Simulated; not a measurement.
# What other settings do to the phonons of Mg3PbO (model cell, started as antiperovskite)

Which inputs matter for the phonons of Mg3PbO (model cell, started as antiperovskite), and which break the run?

Calculated with an electronic-structure code; DFT LDA, scalar-relativistic, plane waves, PAW; PAW set soft_1.

Report form: the programs' logs are mostly left out.

The structure was built from a prototype and need not be the compound's stable phase.

## Step 1: The structure

It takes space group Pm-3m (No. 221, cubic). The conventional cell has a = 4.326 Å, b = 4.326 Å, c = 4.326 Å, α = 90.00°, β = 90.00°, γ = 90.00°. Nearest to Pb lie 12 Mg at 3.06 Å. Nearest to O lie 6 Mg at 2.16 Å. Nearest to Mg lie 2 O at 2.16 Å. Farther neighbours and most contacts between anions are not listed.

## Step 2: Linear response at the zone centre

The cell comes from relaxations at this level that are not shown. The zone centre comes first: it holds the modes that light can see, as far as symmetry allows. No field response is asked, since the mesh shows no gap.

input.yaml

```yaml
crystal:
  lattice:
    - [4.3259854434, 0.0, 0.0]
    - [0.0, 4.3259854434, 0.0]
    - [0.0, 0.0, 4.3259854434]
  atoms:
    - { symbol: Pb, position: [0.0, 0.0, 0.0] }
    - { symbol: O, position: [0.5, 0.5, 0.5] }
    - { symbol: Mg, position: [0.5, 0.5, 0.0] }
    - { symbol: Mg, position: [0.5, 0.0, 0.5] }
    - { symbol: Mg, position: [0.0, 0.5, 0.5] }
kpoints:
  mp_grid: { grid: [8, 8, 8] }
hamiltonian:
  xc: lda
  pseudopotentials: { kind: paw, paw: { folder: soft_1 }, xc_functional: pbe }
scf:
  occupations: { method: methfessel_paxton, width: 0.2 }
output:
  eigenvalues: true
phonons:
  method: dfpt
```

Run with:

```console
$ dft run input.yaml --threads 8 --pin off --max-ram 16384MiB --backend cpu --events-out ev --progress --plain --runs-dir out
```

The job ended after 17 s (8 threads of Arm Neoverse V2, shared host; peak memory 1.1 GiB; 2.1 min of CPU time).

This step gave:

```yaml
volume_per_atom: 16.19 Å³
gap_on_the_k_mesh: 0 eV
sum_rule_residual_before_enforcement: 4.58e-5 eV/Å²
point_group: m-3m
highest_optical_mode_at_the_zone_centre_no_lo_to_term: 306.9 cm⁻¹
lowest_optical_zone_centre_mode: 143.6 cm⁻¹
```

Patterns of degenerate modes are one choice out of their space. The modes at Γ (shares of kinetic energy by element, %):

```
mode  frequency (cm⁻¹)  symmetry  Pb %  O %  Mg %
   1               0.0  acoustic    70    5    25
   2               0.0  acoustic    70    5    25
   3               0.0  acoustic    70    5    25
   4             143.6       T1u    29    6    65
   5             143.6       T1u    29    6    65
   6             143.6       T1u    29    6    65
   7             189.6       T2u     0    0   100
   8             189.6       T2u     0    0   100
   9             189.6       T2u     0    0   100
  10             266.5       T1u     0   51    49
  11             266.5       T1u     0   51    49
  12             266.5       T1u     0   51    49
  13             306.9       T1u     1   38    62
  14             306.9       T1u     1   38    62
  15             306.9       T1u     1   38    62
```

Displacements in mode 5 (143.6 cm⁻¹), the largest set to 1:
```
Pb1 -0.34  0.06 -0.08
O2   0.54 -0.10  0.13
Mg3  0.78 -0.15  0.23
Mg4  0.78 -0.19  0.18
Mg5  1.00 -0.15  0.18
```

Displacements in mode 15 (306.9 cm⁻¹), the largest set to 1:
```
Pb1  0.00  0.01  0.04
O2   0.00 -0.28 -1.00
Mg3  0.00 -0.09  0.94
Mg4  0.00  0.27 -0.30
Mg5  0.00 -0.09 -0.30
```

Before it was imposed, the acoustic sum rule was missed by 4.6e-5 eV/Å². Small misses are needed for a sound result but don't prove that mesh and cutoff are converged. The lowest optical mode is real, 144 cm⁻¹.

## Step 3: Response at finite wavevector

Stability and thermal properties need the whole zone. Linear response on a 4×4×4 q mesh gives force constants as far as a supercell of that size would.

Changes to input.yaml since step 2:

```diff
@@ -22 +22,8 @@
   method: dfpt
+  qmesh: [4, 4, 4]
+  temperatures: { t_max: 1000, t_step: 50 }
+  qpath:
+    path:
+      - [[0.0, 0.0, 0.0], [0.0, 0.5, 0.0], [0.5, 0.5, 0.0], [0.0, 0.0, 0.0], [0.5, 0.5, 0.5], [0.0, 0.5, 0.0]]
+      - [[0.5, 0.5, 0.5], [0.5, 0.5, 0.0]]
+    npoints: 10
```

Wall time 6.7 min (8 threads); peak memory 2.8 GiB.

Numbers from this step:

| Quantity | Value |
| --- | --- |
| sum-rule residual before enforcement | 4.81e-5 eV/Å² |
| lowest frequency on the path | 0 cm⁻¹ |
| highest frequency on the path or at a solved wavevector | 396.7 cm⁻¹ |
| mean frequency | 203.8 cm⁻¹ |
| Debye temperature (second moment) | 414 K |
| logarithmic mean frequency | 179.5 cm⁻¹ |
| lowest mode on the q mesh (acoustic modes at Γ apart) | 50.1 cm⁻¹ |
| zero-point energy per atom | 37.9 meV |
| heat capacity at 300 K | 22.77 J/(mol atoms K) |
| vibrational entropy at 300 K | 29.81 J/(mol atoms K) |

Frequencies (cm⁻¹) solved at each irreducible wavevector; negative means imaginary. Frequencies by wavevector, by row:

```
q in reciprocal lattice units  star  mode 1  mode 2  mode 3  mode 4  mode 13  mode 14  mode 15
                        0 0 0     1       0       0       0   143.6    306.9    306.9    306.9
                     0 0 0.25     6    50.8    50.8    71.9   144.7    304.7    304.7    340.3
                     0 0 -0.5     3    72.7    72.7    96.3     141    311.1    311.1    396.7
                  0 0.25 0.25    12    52.8      62    88.2   148.1    299.7    317.5    356.2
                  0 0.25 -0.5    12    71.9    73.5    81.2   145.4    297.1      335    350.4
                  0 -0.5 -0.5     3    50.1    70.3    70.3   111.6      290    318.6    365.6
               0.25 0.25 0.25     8      69      69    86.8   140.7    291.3    324.3    347.5
               0.25 0.25 -0.5    12    72.1    79.3    82.4   138.3    305.4    308.2    366.3
               0.25 -0.5 -0.5     6    78.7    78.7    80.4   115.4    283.7    283.7    388.6
               -0.5 -0.5 -0.5     1    84.2    84.2    84.2   117.1    306.1    306.1    384.9
```

Symmetry leaves 10 wavevectors to solve. The lowest mode among them, the acoustic zeros apart, lies at q = (0, -0.5, -0.5) and is real, 50.1 cm⁻¹.

## Step 4: Test: Fermi-Dirac smearing 1 eV

The change under test: Fermi-Dirac smearing 1 eV. Smearing changes how the states near the Fermi level or the gap screen a displacement. Against the base run the input also has a 2×2×2 q mesh and a cap on SCF iterations.

Changes to input.yaml since step 3:

```diff
@@ -17,3 +17,4 @@
 scf:
-  occupations: { method: methfessel_paxton, width: 0.2 }
+  occupations: { method: fermi_dirac, width: 1.0 }
+  max_iter: 50
 output:
@@ -22,3 +23,3 @@
   method: dfpt
-  qmesh: [4, 4, 4]
+  qmesh: [2, 2, 2]
   temperatures: { t_max: 1000, t_step: 50 }
```

It took 1.8 min on 8 threads; peak memory 1.3 GiB; 14 min of CPU time.

The run finished. A setting was moved off its sound value on purpose, so it serves as a test and not as the result.

The fault put into the input: a smearing of electronvolts.

## Step 5: Test: symmetry off

The change under test: symmetry off. The result should not change, only the cost. Against the base run the input also has no q mesh.

input.yaml, the sections that differ from step 4:

```yaml
crystal:
  lattice:
    - [4.3259854434, 0.0, 0.0]
    - [0.0, 4.3259854434, 0.0]
    - [0.0, 0.0, 4.3259854434]
  atoms:
    - { symbol: Pb, position: [0.0, 0.0, 0.0] }
    - { symbol: O, position: [0.5, 0.5, 0.5] }
    - { symbol: Mg, position: [0.5, 0.5, 0.0] }
    - { symbol: Mg, position: [0.5, 0.0, 0.5] }
    - { symbol: Mg, position: [0.0, 0.5, 0.5] }
  symmetry: { detect: false }
scf:
  occupations: { method: methfessel_paxton, width: 0.2 }
phonons:
  method: dfpt
# kpoints, hamiltonian, output: as in step 4
```

Elapsed: 1.9 min, on 8 threads; peak memory 1.9 GiB.

This step gave:

| Item | Value |
| --- | --- |
| sum-rule residual before enforcement | 4.60e-5 eV/Å² |

Patterns of degenerate modes are one choice out of their space. The modes at Γ (shares of kinetic energy by element, %):

(Unchanged from step 2.)

With symmetry off the modes at Γ move by less than 0.1 cm⁻¹.

## Step 6: Outcome

| Property | Result |
| --- | --- |
| highest optical mode at the zone centre (no LO-TO term), base | 307 cm⁻¹ |
| lowest optical zone-centre mode, base | 144 cm⁻¹ |
| highest optical mode at the zone centre (no LO-TO term), symmetry off | 307 cm⁻¹ |
| lowest optical zone-centre mode, symmetry off | 144 cm⁻¹ |

**Reading.** Of the tests that ran, the largest move (19.7 cm⁻¹) comes with Fermi-Dirac smearing 1 eV. With Fermi-Dirac smearing 1 eV the modes at Γ move by up to 19.7 cm⁻¹, and the result is not to be trusted. With symmetry off the modes at Γ move by less than 0.1 cm⁻¹. With no gap, or one that is small against the smearing, the frequencies hang on the k mesh and the smearing, most of all near Kohn anomalies. Spin-orbit coupling is left out, which can matter for the heavy elements here. The PAW files were made for PBE and serve the other functionals too. A phonon run warned that its eigensolver left some bands unconverged in a pass. The starting cell was built on a prototype and not taken from a measurement, so the phase need not exist. These are harmonic frequencies at zero temperature: anharmonic shifts, linewidths and thermal expansion are left out.

[Logs are printed without paths, hosts, clocks, repeated set-up lines and the standing remarks that a program may print on its own settings, such as how far it seeks lower states.]

[Hosts, paths, dates, database ids (printed as entryN), source tags and the programs' standing remarks are cut or masked in the printed files.]
